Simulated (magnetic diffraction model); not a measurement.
**Solving a magnetic structure from powder neutron data: CaCuNiBr6**

Space group P-31c (no. 163), a = 6.9180 Å, c = 13.2160 Å.

| site | atom | x | y | z |
| --- | --- | --- | --- | --- |
| 12i | Br | 0.3582 | 0.3794 | 0.8571 |
| 2c | Cu | 2/3 | 1/3 | 3/4 |
| 2d | Ni | 2/3 | 1/3 | 1/4 |
| 2b | Ca | 0 | 0 | 1/2 |

This is a made-up structure (elements placed in a structure type, unrelaxed), so the numbers test the method and describe no known phase.

Only Cu and Ni are taken to order (form factors of Cu2+ and Ni2+); orders and moment sizes are assumed, and not adapted to the symmetry. Radiation: neutrons of λ = 2.52 Å, 8° to 70°; isotropic B of 0.59 Å² (Br), 0.65 Å² (Cu), 0.61 Å² (Ni) and 0.81 Å² (Ca). The intensities are simulated: I ∝ L Σ (|F_N|² + |F_M⊥|²) for unpolarised neutrons, with F_M = 2.695 fm/μB × Σ f(s) S exp(2πi Q·r) exp(−B s²) at Q = H ± k (one set where k and −k are equivalent), only the part normal to Q counting and L = 1/(sin²θ cos θ). For collinear order S is the moment m, which repeats by lattice and centring translations R with the sign exp(−2πi k·R). Form factors are spin-only for 3d ions and dipole or tabulated for f ions, scattering lengths are Sears's of 1992, and absorption is left out. A label names one of the reflections at its angle. The strongest nuclear line in the range is 100, and lines under 0.2 are left out.

Above the ordering temperature:

```
2θ (°)    index      I
 21.98  (0 0 2)   32.2
 24.28  (1 0 0)   13.6
 26.70  (1 0 1)    5.6
 32.98  (1 0 2)   38.6
 42.73  (1 1 0)    0.7
 44.84  (0 0 4)    3.3
 48.55  (1 1 2)   97.8
 49.75  (2 0 0)    1.9
 55.01  (2 0 2)    8.8
 61.15  (2 0 3)    0.9
 63.66  (1 1 4)  100.0
 67.62  (2 1 0)    0.6
 68.74  (2 1 1)    2.1
 69.19  (2 0 4)   10.0
 69.78  (0 0 6)    1.2
```

Below it (cell unchanged):

| 2θ (°) | I |
| --- | --- |
| 12.07 | 0.6 |
| 16.32 | 1.4 |
| 21.98 | 32.2 |
| 23.73 | 3.7 |
| 24.28 | 13.6 |
| 26.70 | 5.6 |
| 32.98 | 38.6 |
| 34.21 | 0.8 |
| 38.48 | 1.2 |
| 39.64 | 0.6 |
| 42.73 | 0.7 |
| 44.84 | 3.3 |
| 46.03 | 0.5 |
| 47.03 | 0.3 |
| 48.55 | 97.8 |
| 49.75 | 1.9 |
| 50.41 | 0.5 |
| 55.01 | 8.8 |
| 55.83 | 0.3 |
| 56.71 | 0.2 |
| 58.84 | 1.0 |
| 61.15 | 0.9 |
| 63.66 | 100.0 |
| 67.37 | 0.4 |
| 67.62 | 0.6 |
| 68.16 | 0.5 |
| 68.74 | 2.1 |
| 69.19 | 10.0 |
| 69.78 | 1.2 |

**Question.** Check that the new lines index with k = (1/2 0 0), then choose among these models:
A. collinear moments along [101], 0.89 μB on Cu and 1.66 μB on Ni; signs + at (2/3, 1/3, 3/4), − at (1/3, 2/3, 1/4), − at (2/3, 1/3, 1/4), + at (1/3, 2/3, 3/4)
B. collinear moments along [001], 0.89 μB on Cu and 1.66 μB on Ni; signs + at (2/3, 1/3, 3/4), + at (1/3, 2/3, 1/4), − at (2/3, 1/3, 1/4), − at (1/3, 2/3, 3/4)
C. collinear moments along [101], 0.89 μB on Cu and 1.66 μB on Ni; signs + at (2/3, 1/3, 3/4), + at (1/3, 2/3, 1/4), − at (2/3, 1/3, 1/4), − at (1/3, 2/3, 3/4)
D. collinear moments along [001], 0.89 μB on Cu and 1.66 μB on Ni; signs + at (2/3, 1/3, 3/4), − at (1/3, 2/3, 1/4), − at (2/3, 1/3, 1/4), + at (1/3, 2/3, 3/4)

The new lines index as (1/2 0 0) at 12.07°, (1/2 0 1) at 16.32°, (1/2 -1 1) at 23.73° and (1/2 1 1) at 34.21°, that is as H ± k with k = (1/2 0 0), one of 3 inequivalent arms of its star (k and −k counted as one), which a powder can't tell apart. Half indices mean that the moments reverse under translations with k·R a half-integer, and the magnetic cell has twice the primitive volume.

Magnetic intensity, observed (below minus above) and for each model:

| 2θ (°) | index | observed | A | B | C | D |
| --- | --- | --- | --- | --- | --- | --- |
| 12.07 | (1/2 0 0) | 0.6 | <0.2 | 0.7 | 0.6 | 0.2 |
| 16.32 | (1/2 0 1) | 1.4 | 4.3 | 1.4 | 1.4 | 4.2 |
| 23.73 | (1/2 -1 1) | 3.7 | <0.2 | 3.7 | 3.7 | <0.2 |
| 34.21 | (1/2 1 1) | 0.8 | 2.5 | 0.9 | 0.8 | 2.8 |
| 38.48 | (3/2 0 1) | 1.2 | <0.2 | 1.4 | 1.2 | <0.2 |
| 46.03 | (3/2 -2 1) | 0.5 | 1.4 | 0.5 | 0.5 | 1.4 |
| 55.83 | (3/2 1 1) | 0.3 | 0.8 | 0.3 | 0.3 | 0.9 |
| 58.84 | (1/2 2 1) | 1.0 | <0.2 | 1.1 | 1.0 | <0.2 |

Model C matches.

The structure used: k = (1/2 0 0), collinear moments along [101], 0.89 μB on Cu and 1.66 μB on Ni; signs + at (2/3, 1/3, 3/4), + at (1/3, 2/3, 1/4), − at (2/3, 1/3, 1/4), − at (1/3, 2/3, 3/4).

[Logs are printed without paths, hosts, clocks, repeated set-up lines and the standing remarks that a program may print on its own settings, such as how far it seeks lower states.]
